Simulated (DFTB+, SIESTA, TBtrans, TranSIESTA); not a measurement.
# Transport through phenylene between two C chains, part 3 of 4

Which level of theory is enough for the transmission of phenylene between two C chains? The current runs along the third cell vector; the first and last atoms are layers of the leads.

SIESTA 5.4.2, TranSIESTA 5.4.2, TBtrans 5.4.2, DFTB+ 25.1 with libNEGF and DFTB+ 25.1; PBE, numerical atomic orbitals (DZP), PseudoDojo norm-conserving files converted to PSML; other levels are named step by step (the session's first sound run).

So far, transmission at the Fermi level: step 4 (transmission at zero bias, case PBE, DZP) 0.506. Also open channels of the lead: step 4 2.00.

### Step 5. Self-consistent junction, 0 V, case basis SZP

This step: PBE, numerical atomic orbitals (SZP), PseudoDojo norm-conserving files converted to PSML; open system by non-equilibrium Green functions (TranSIESTA 5.4.2).

Changed here: basis SZP. A smaller basis is cheaper as a rule and a larger one more complete; the conductance shows what that is worth. The electrode was run again at this level first.

Input file DEV.fdf:

```
SystemLabel DEV
NumberOfAtoms 26
NumberOfSpecies 2
%block ChemicalSpeciesLabel
  1 6 C
  2 1 H
%endblock ChemicalSpeciesLabel
LatticeConstant 1.0 Ang
%block LatticeVectors
  10.798181 0.000000 0.000000
  0.000000 9.000000 0.000000
  0.000000 0.000000 24.909652
%endblock LatticeVectors
AtomicCoordinatesFormat Ang
%block AtomicCoordinatesAndAtomicSpecies
  5.399090 4.500000 0.640000 1
  5.399090 4.500000 1.920000 1
  5.399090 4.500000 3.200000 1
  5.399090 4.500000 4.480000 1
  5.399090 4.500000 5.760000 1
  5.399090 4.500000 7.040000 1
  5.399090 4.500000 8.320000 1
  5.399090 4.500000 9.600000 1
  5.399091 4.500000 11.060000 1
  7.548181 4.500000 11.214048 2
  3.250000 4.500000 11.214048 2
  6.607045 4.500000 11.757413 1
  4.191136 4.500000 11.757413 1
  6.607045 4.500000 13.152239 1
  4.191136 4.500000 13.152239 1
  7.548181 4.500000 13.695604 2
  3.250000 4.500000 13.695604 2
  5.399091 4.500000 13.849652 1
  5.399090 4.500000 15.309652 1
  5.399090 4.500000 16.589652 1
  5.399090 4.500000 17.869652 1
  5.399090 4.500000 19.149652 1
  5.399090 4.500000 20.429652 1
  5.399090 4.500000 21.709652 1
  5.399090 4.500000 22.989652 1
  5.399090 4.500000 24.269652 1
%endblock AtomicCoordinatesAndAtomicSpecies
XC.Functional GGA
XC.Authors PBE
PAO.BasisSize SZP
PAO.EnergyShift 0.01 Ry
PAO.SplitNorm 0.15
Mesh.Cutoff 250 Ry
ElectronicTemperature 300 K
Spin non-polarized
MaxSCFIterations 200
SCF.MustConverge true
SCF.DM.Tolerance 0.002
SCF.H.Tolerance 0.03 eV
TS.SCF.DM.Tolerance 0.0001
TS.SCF.H.Tolerance 2.205e-04 Ry
SCF.Mixer.Method Pulay
SCF.Mixer.Weight 0.1
SCF.Mixer.History 10
WriteMullikenPop 1
%block kgrid.MonkhorstPack
  1 0 0 0.0
  0 1 0 0.0
  0 0 7 0.0
%endblock kgrid.MonkhorstPack
%block TS.Elecs
  Left
  Right
%endblock TS.Elecs
%block TS.Elec.Left
  HS ELEC.TSHS
  chemical-potential Left
  semi-inf-direction -A3
  electrode-position 1
  bulk true
  Eta 0.0001 eV
  Out-of-core true
  tbt.Out-of-core false
%endblock TS.Elec.Left
%block TS.Elec.Right
  HS ELEC.TSHS
  chemical-potential Right
  semi-inf-direction +A3
  electrode-position end -1
  bulk true
  Eta 0.0001 eV
  Out-of-core true
  tbt.Out-of-core false
%endblock TS.Elec.Right
%block TS.ChemPots
  Left
  Right
%endblock TS.ChemPots
%block TS.ChemPot.Left
  mu V/2
  contour.eq
    begin
      C-Left
      T-Left
    end
%endblock TS.ChemPot.Left
%block TS.Contour.C-Left
  part circle
  from -30.0 eV + V/2 to -10 kT + V/2
  points 25
  method g-legendre
%endblock TS.Contour.C-Left
%block TS.Contour.T-Left
  part tail
  from prev to inf
  points 10
  method g-fermi
%endblock TS.Contour.T-Left
%block TS.ChemPot.Right
  mu -V/2
  contour.eq
    begin
      C-Right
      T-Right
    end
%endblock TS.ChemPot.Right
%block TS.Contour.C-Right
  part circle
  from -30.0 eV - V/2 to -10 kT - V/2
  points 25
  method g-legendre
%endblock TS.Contour.C-Right
%block TS.Contour.T-Right
  part tail
  from prev to inf
  points 10
  method g-fermi
%endblock TS.Contour.T-Right
TS.Elecs.Neglect.Principal true
TS.Contours.Eq.Pole 2.5 eV
%block TS.Contours.nEq
  neq
%endblock TS.Contours.nEq
%block TS.Contour.nEq.neq
  part line
  from -|V|/2 - 5 kT to |V|/2 + 5 kT
  delta 0.02 eV
  method mid-rule
%endblock TS.Contour.nEq.neq
Diag.ParallelOverK true
SaveElectrostaticPotential true
DM.UseSaveDM true
SolutionMethod transiesta
TS.Voltage 0 eV
TS.SCF.dQ.Converge false
TS.Contours.nEq.Eta 0.005 eV
```

Command:

```console
OMP_NUM_THREADS=1 siesta DEV.fdf > szp.scf0.out
```

The program printed:

```text
[...]
initatomlists: Number of atoms, orbitals, and projectors:     26   214   196
siesta: k-grid: Number of k-points = 4
ts: Voltage                                         =    0.0000 Volts
Attempting to read DM, EDM from TSDE file... Failed...
Attempting to read DM from file... Failed...
InitMesh: MESH = 108 x 90 x 240 = 2332800
[...]
iscf     Eharris(eV)        E_KS(eV)     FreeEng(eV)     dDmax    Ef(eV) dHmax(eV)
[...]
ts-scf:    6    -4765.799593    -4765.798634    -4765.798634  0.000371 -6.959881  0.002037
[...]
ts-q:    42.843    22.991     1.047    22.991     1.047  0.153E-01
ts-scf:    9    -4765.797120    -4765.798013    -4765.798013  0.000025 -6.959881  0.000402
[...]
SCF Convergence by DM+H criterion
max |DM_out - DM_in|         :     0.0000248736
max |H_out - H_in|      (eV) :     0.0004022070
     Q(TS) - Q(dev)          :     0.0153193053
SCF cycle converged after 9 iterations
Total charge                  [Q]  :     92.01532
Excess charge                [dQ]  :  1.53193E-02
siesta:         Total =   -3615.453485
siesta:         Fermi =      -6.959881
dhscf: Vacuum level (max, mean) =    0.063079   -0.297267 eV
Job completed
```

It took 28 s on 1 MPI rank of Intel Xeon 6975P-C (Granite Rapids), shared host; peak memory 0.49 GiB.

This step gave:

```yaml
orbitals: 214
excess_charge_of_the_open_region: 0.0153 e
```

The open region is not held to a fixed charge; it ends 0.015 electron over neutrality, which is small. The largest force on an atom between the electrode layers and over 3 Å from them is 3.2 eV/Å, so this geometry lies far from its minimum at this level.

### Step 6. Transmission at zero bias, case basis SZP

This step: PBE, numerical atomic orbitals (SZP), PseudoDojo norm-conserving files converted to PSML; open system by non-equilibrium Green functions (TBtrans 5.4.2).

Input file TBT.fdf:

```
TS.Voltage 0 eV
%block TBT.k
  1 0 0 0.0
  0 1 0 0.0
  0 0 1 0.0
%endblock TBT.k
%block TBT.Contour.line
  from -2.0125 eV to 2.0125 eV
  delta 0.025 eV
  method mid-rule
%endblock TBT.Contour.line
TBT.T.Bulk true
TBT.DOS.Gf true
TBT.T.Eig 3
TBT.Elecs.Eta 0.0001 eV
TBT.DOS.A true
TBT.Current.Orb true
%include DEV.fdf
```

Command:

```console
OMP_NUM_THREADS=1 tbtrans TBT.fdf > szp.tbt0.out
```

The program printed:

```text
[set-up: chosen lines alone; mixer, timer, moment and ruler lines and repeats of a warning are left out throughout]
                           *  WELCOME TO TBtrans  *
reinit: Reading from file TBT.fdf
reinit: System Label: DEV
tbt: Number of transport k-points = 1
tbt: Electronic temperature (reference)             =  300.0000 K
tbt: No applied bias
tbt:           >> Electrodes <<
tbt: >> Left
tbt:   Chemical shift                               =    0.000000 eV
tbt:   Electronic temperature                       =  300.000000 K
[...]
tbt:   Electronic temperature                       =  300.000000 K
tbt:   Electrode self-energy imaginary Eta          =  0.1000E-03 eV
ts:              >> TBtrans contour <<
 Left principal cell is perfect!
 Right principal cell is perfect!
Region (14): [A]-device
  [ 7 -- 20 ]
  [ 1 -- 6 ]
  [ 7 -- 13 ]
  [ 21 -- 26 ]
  [ 14 -- 20 ]
Region (2): [TRI] device region
tbt: [memory] sum of electrode and sparse: 1.008 MB
tbt: Estimated file size of DEV.TBT.nc: 6.828 MB
[...]
Currents (ensure entire Fermi function window):
Left -> Right, V [V] / I [A]:  0.00000     V /  0.00000     A
Left -> Right, V [V] / P [W]:  0.00000     V /  0.00000     W
```

Run time: 2.6 s. Hardware: 1 MPI rank; peak memory 0.19 GiB.

One spin. Transmission against energy, zero at the Fermi level:

```tsv
energy (eV)	transmission
-2.000	0.620
-1.900	0.598
-1.800	0.579
-1.700	0.561
-1.600	0.546
-1.500	0.533
-1.400	0.521
-1.300	0.511
-1.200	0.502
-1.100	0.495
-1.000	0.489
-0.900	0.484
-0.800	0.480
-0.700	0.477
-0.600	0.476
-0.500	0.475
-0.400	0.475
-0.300	0.476
-0.200	0.478
-0.100	0.481
0.000	0.485
0.100	0.490
0.200	0.496
0.300	0.503
0.400	0.510
0.500	0.519
0.600	0.529
0.700	0.540
0.800	0.552
0.900	0.565
1.000	0.579
1.100	0.595
1.200	0.611
1.300	0.630
1.400	0.649
1.500	0.670
1.600	0.692
1.700	0.715
1.800	0.740
1.900	0.765
2.000	0.791
```

The conductance is 0.485 G0, 4.0 % under that of the case PBE, DZP. At the Fermi level one eigenchannel carries it, with T = 0.48.

### Step 7. The source contact

This step: DFTB with the mio-1-1 Slater-Koster set, self-consistent charges, non-equilibrium Green functions with a Poisson solver (DFTB+ 25.1 with libNEGF).

Changed here: DFTB, mio. A cheaper Hamiltonian on the same geometry shows what the approximation costs. DFTB+ wants the junction with two more principal layers on either side as contacts, as in geo.gen. Each contact's Hamiltonian, charges and Fermi level come from a bulk run of its two layers; for a wire the k-points stand on the first axis by the program's rule. The drain runs alike.

Input file dftb_in.hsd:

```
Geometry = GenFormat {
  <<< "geo.gen"
}
Transport {
  Device {
    AtomRange = 1 26
    FirstLayerAtoms = 1 7 21
  }
  Contact {
    Id = "source"
    AtomRange = 27 38
  }
  Contact {
    Id = "drain"
    AtomRange = 39 50
  }
  Task = ContactHamiltonian {
    ContactId = "source"
  }
}
Hamiltonian = DFTB {
  SCC = Yes
  SccTolerance = 1e-05
  MaxSccIterations = 250
  Mixer = Broyden {
    MixingParameter = 0.05
  }
  SlaterKosterFiles = Type2FileNames {
    Prefix = "skf/"
    Separator = "-"
    Suffix = ".skf"
  }
  MaxAngularMomentum {
    C = "p"
    H = "s"
  }
  TruncateSKRange = {
    SKMaxDistance [Angstrom] = 5.76
    HardCutoff = Yes
  }
  Filling = Fermi {
    Temperature [K] = 300
  }
  KPointsAndWeights = SupercellFolding {
    24 0 0
    0 1 0
    0 0 1
    0.5 0.0 0.0
  }
}
ParserOptions {
  ParserVersion = 14
}
```

Input file geo.gen:

```
50 C
  C H
   1 1     5.399090     4.500000     0.640000
   2 1     5.399090     4.500000     1.920000
   3 1     5.399090     4.500000     3.200000
   4 1     5.399090     4.500000     4.480000
   5 1     5.399090     4.500000     5.760000
   6 1     5.399090     4.500000     7.040000
   7 1     5.399090     4.500000     8.320000
   8 1     5.399090     4.500000     9.600000
   9 1     5.399091     4.500000    11.060000
  10 2     7.548181     4.500000    11.214048
  11 2     3.250000     4.500000    11.214048
  12 1     6.607045     4.500000    11.757413
  13 1     4.191136     4.500000    11.757413
  14 1     6.607045     4.500000    13.152239
  15 1     4.191136     4.500000    13.152239
  16 2     7.548181     4.500000    13.695604
  17 2     3.250000     4.500000    13.695604
  18 1     5.399091     4.500000    13.849652
  19 1     5.399090     4.500000    15.309652
  20 1     5.399090     4.500000    16.589652
  21 1     5.399090     4.500000    17.869652
  22 1     5.399090     4.500000    19.149652
  23 1     5.399090     4.500000    20.429652
  24 1     5.399090     4.500000    21.709652
  25 1     5.399090     4.500000    22.989652
  26 1     5.399090     4.500000    24.269652
  27 1     5.399090     4.500000    -7.040000
  28 1     5.399090     4.500000    -5.760000
  29 1     5.399090     4.500000    -4.480000
  30 1     5.399090     4.500000    -3.200000
  31 1     5.399090     4.500000    -1.920000
  32 1     5.399090     4.500000    -0.640000
  33 1     5.399090     4.500000   -14.720000
  34 1     5.399090     4.500000   -13.440000
  35 1     5.399090     4.500000   -12.160000
  36 1     5.399090     4.500000   -10.880000
  37 1     5.399090     4.500000    -9.600000
  38 1     5.399090     4.500000    -8.320000
  39 1     5.399090     4.500000    25.549652
  40 1     5.399090     4.500000    26.829652
  41 1     5.399090     4.500000    28.109652
  42 1     5.399090     4.500000    29.389652
  43 1     5.399090     4.500000    30.669652
  44 1     5.399090     4.500000    31.949652
  45 1     5.399090     4.500000    33.229652
  46 1     5.399090     4.500000    34.509652
  47 1     5.399090     4.500000    35.789652
  48 1     5.399090     4.500000    37.069652
  49 1     5.399090     4.500000    38.349652
  50 1     5.399090     4.500000    39.629652
```

Command:

```console
OMP_NUM_THREADS=1 dftb+ > mio11.source.out
```

The program printed:

```text
|  DFTB+ development version (commit: a23bfb2)
[...]
WARNING!
-> Artificially truncating the SK table, this is normally a bad idea!
[...]
WARNING!
-> Dipole printed for extended system : value printed is not well defined
[...]
Mode:                        Static calculation
Self consistent charges:     Yes
SCC-tolerance:                 0.100000E-04
Max. scc iterations:                    250
[...]
Electronic solver:           Relatively robust
Mixer:                       Broyden mixer
[...]
Included shells:             C:  s, p
                             H:  s
[...]
***  Geometry step: 0
 iSCC Total electronic   Diff electronic      SCC error
[...]
1   -0.21738390E+02    0.00000000E+00    0.13322676E-13
Total Energy:                      -20.2736049057 H         -551.6729 eV
Extrapolated to 0K:                -20.2736692847 H         -551.6746 eV
Total Mermin free energy:          -20.2737336637 H         -551.6764 eV
[...]
shiftcont_source.bin written to file
```

Numbers from this step:

| Property | Result |
| --- | --- |
| Fermi energy | -4.966 eV |

### Step 8. Transmission at zero bias, case DFTB, mio

Changed here: DFTB, mio. A cheaper Hamiltonian on the same geometry shows what the approximation costs. The hoppings are cut so that a layer touches its neighbours alone. The energy range is centred on the contact run's Fermi level.

dftb_in.hsd, as its differences from that of step 7:

```diff
@@ -11,2 +11,4 @@
     AtomRange = 27 38
+    Potential [eV] = 0
+    Temperature [K] = 300
   }
@@ -15,6 +17,6 @@
     AtomRange = 39 50
+    Potential [eV] = 0
+    Temperature [K] = 300
   }
-  Task = ContactHamiltonian {
-    ContactId = "source"
-  }
+  Task = UploadContacts {}
 }
@@ -43,7 +45,25 @@
   }
-  KPointsAndWeights = SupercellFolding {
-    24 0 0
-    0 1 0
-    0 0 1
-    0.5 0.0 0.0
+  Electrostatics = Poisson {
+    PoissonBox [Angstrom] = 18.30 14.00 24.91
+    MinimalGrid [Angstrom] = 0.5 0.5 0.5
+    PoissonAccuracy = 1e-6
+    SavePotential = Yes
+  }
+  Solver = GreensFunction {
+    Delta = 1e-05
+    ContourPoints = 20 20
+    LowestEnergy [eV] = -40.0
+    RealAxisStep [eV] = 0.02
+    EnclosedPoles = 3
+  }
+}
+Analysis {
+  TunnelingAndDos {
+    EnergyRange [eV] = -6.9659 -2.9659
+    EnergyStep [eV] = 0.025
+    Delta = 1e-05
+    Region {
+      Atoms = 7:20
+      Label = "channel"
+    }
   }
```

geo.gen is that of step 7.

Command:

```console
OMP_NUM_THREADS=1 dftb+ > mio11.v0.out
```

The program printed:

```text
|  DFTB+ development version (commit: a23bfb2)
[...]
WARNING!
-> Missing Fermi level - required to be set in solver block or read from a contact shift file
[...]
WARNING!
-> Missing Fermi level - required to be set in solver block or read from a contact shift file
[...]
WARNING!
-> Artificially truncating the SK table, this is normally a bad idea!
[...]
(negf_init) CONTACT INFO #1 "source"
[...]
Potential (with built-in):          0.0000000000 H            0.0000 eV
[...]
iSCC Total electronic   Diff electronic      SCC error
   11   -0.41114130E+02    0.74776601E-04    0.91930963E-04
[...]
Number of cycles executed =  4/ 60
[...]
iSCC Total electronic   Diff electronic      SCC error
   12   -0.41114164E+02   -0.56212994E-05    0.12646607E-04
[...]
Number of cycles executed =  3/ 60
[...]
iSCC Total electronic   Diff electronic      SCC error
[...]
13   -0.41114166E+02   -0.33502011E-04    0.10494983E-05
[...]
Total Energy:                      -38.8262595812 H        -1056.5163 eV
[...]
CALCULATION OF COHERENT TRANSMISSION: 161 points  parallelized on 1 processes
  contacts:   1  2 current:    0.00000E+00 A
```

One spin. The transmission by energy, zero at the Fermi level:

```tsv
energy (eV)	transmission
-2.000	0.590
-1.900	0.554
-1.800	0.522
-1.700	0.493
-1.600	0.467
-1.500	0.444
-1.400	0.423
-1.300	0.405
-1.200	0.389
-1.100	0.375
-1.000	0.363
-0.900	0.352
-0.800	0.343
-0.700	0.335
-0.600	0.328
-0.500	0.323
-0.400	0.319
-0.300	0.316
-0.200	0.314
-0.100	0.312
0.000	0.312
0.100	0.313
0.200	0.315
0.300	0.319
0.400	0.323
0.500	0.328
0.600	0.334
0.700	0.342
0.800	0.351
0.900	0.361
1.000	0.372
1.100	0.385
1.200	0.400
1.300	0.417
1.400	0.435
1.500	0.455
1.600	0.477
1.700	0.502
1.800	0.529
1.900	0.558
2.000	0.589
```

The conductance is 0.313 G0, 0.62 times that of the case PBE, DZP.

### Step 9. T(E) at 0 V, case DFTB without charge response

This step: DFTB with the cp2k-nonscc Slater-Koster set, no charge response, Green functions (DFTB+ 25.1 with libNEGF).

Changed here: DFTB without charge response. A cheaper Hamiltonian on the same geometry shows what the approximation costs. The hoppings are cut so that a layer touches its neighbours alone. The energy range is centred on the contact run's Fermi level.

Input file dftb_in.hsd:

```
Geometry = GenFormat {
  <<< "geo.gen"
}
Transport {
  Device {
    AtomRange = 1 26
    FirstLayerAtoms = 1 7 21
  }
  Contact {
    Id = "source"
    AtomRange = 27 38
    Potential [eV] = 0
    Temperature [K] = 300
  }
  Contact {
    Id = "drain"
    AtomRange = 39 50
    Potential [eV] = 0
    Temperature [K] = 300
  }
  Task = UploadContacts {}
}
Hamiltonian = DFTB {
  SCC = No
  SlaterKosterFiles = Type2FileNames {
    Prefix = "skf/"
    Separator = "-"
    Suffix = ".skf"
  }
  MaxAngularMomentum {
    C = "p"
    H = "s"
  }
  PolynomialRepulsive = SetForAll { Yes }
  TruncateSKRange = {
    SKMaxDistance [Angstrom] = 5.76
    HardCutoff = Yes
  }
  Filling = Fermi {
    Temperature [K] = 300
  }
  Solver = TransportOnly {}
}
Analysis {
  TunnelingAndDos {
    EnergyRange [eV] = -7.0591 -3.0591
    EnergyStep [eV] = 0.025
    Delta = 1e-05
    Region {
      Atoms = 7:20
      Label = "channel"
    }
  }
}
ParserOptions {
  ParserVersion = 14
}
```

geo.gen is that of step 8.

Command:

```console
OMP_NUM_THREADS=1 dftb+ > cp2knonscc.v0.out
```

The program printed:

```text
|  DFTB+ development version (commit: a23bfb2)
[...]
WARNING!
-> Missing Fermi level - required to be set in solver block or read from a contact shift file
[...]
WARNING!
-> Missing Fermi level - required to be set in solver block or read from a contact shift file
[...]
WARNING!
-> Artificially truncating the SK table, this is normally a bad idea!
[...]
(negf_init) CONTACT INFO #1 "source"
[...]
(negf_init) CONTACT INFO #2 "drain"
[...]
Number of poles:            3
[...]
Mode:                        Static calculation
Self consistent charges:     No
[...]
Electronic solver:           Transport Only (no energies)
[...]
Included shells:             C:  s, p
                             H:  s
[...]
***  Geometry step: 0
[...]
Number of PLs: 3
[...]
CALCULATION OF COHERENT TRANSMISSION: 161 points  parallelized on 1 processes
  contacts:   1  2 current:    0.00000E+00 A
```

One spin. Transmission against energy, zero at the Fermi level:

```tsv
energy (eV)	transmission
-2.000	0.694
-1.800	0.604
-1.600	0.529
-1.400	0.469
-1.200	0.421
-1.000	0.384
-0.800	0.355
-0.600	0.334
-0.400	0.318
-0.200	0.307
0.000	0.301
0.200	0.299
0.400	0.301
0.600	0.306
0.800	0.316
1.000	0.329
1.200	0.347
1.400	0.370
1.600	0.399
1.800	0.435
2.000	0.478
```

The conductance is 0.301 G0, 0.60 times that of the case PBE, DZP. By hand: Mott's formula S = −(π²k²T/3e) d ln T/dE has the factor 7.33 µV/K × eV at 300 K; T(−0.05 eV) = 0.3025 and T(+0.05 eV) = 0.3004 give a slope of -0.0681 per eV and S ≈ 0.499 µV/K, against 0.501 from the full integral.

[end of part 3 of 4]

[Logs are printed without paths, hosts, clocks, repeated set-up lines and the standing remarks that a program may print on its own settings, such as how far it seeks lower states.]

[Hosts, paths, dates, database ids (printed as entryN), source tags and the programs' standing remarks are cut or masked in the printed files.]

[The hand estimate by Mott's formula is printed only where it lies within 25 % of the full integral.]
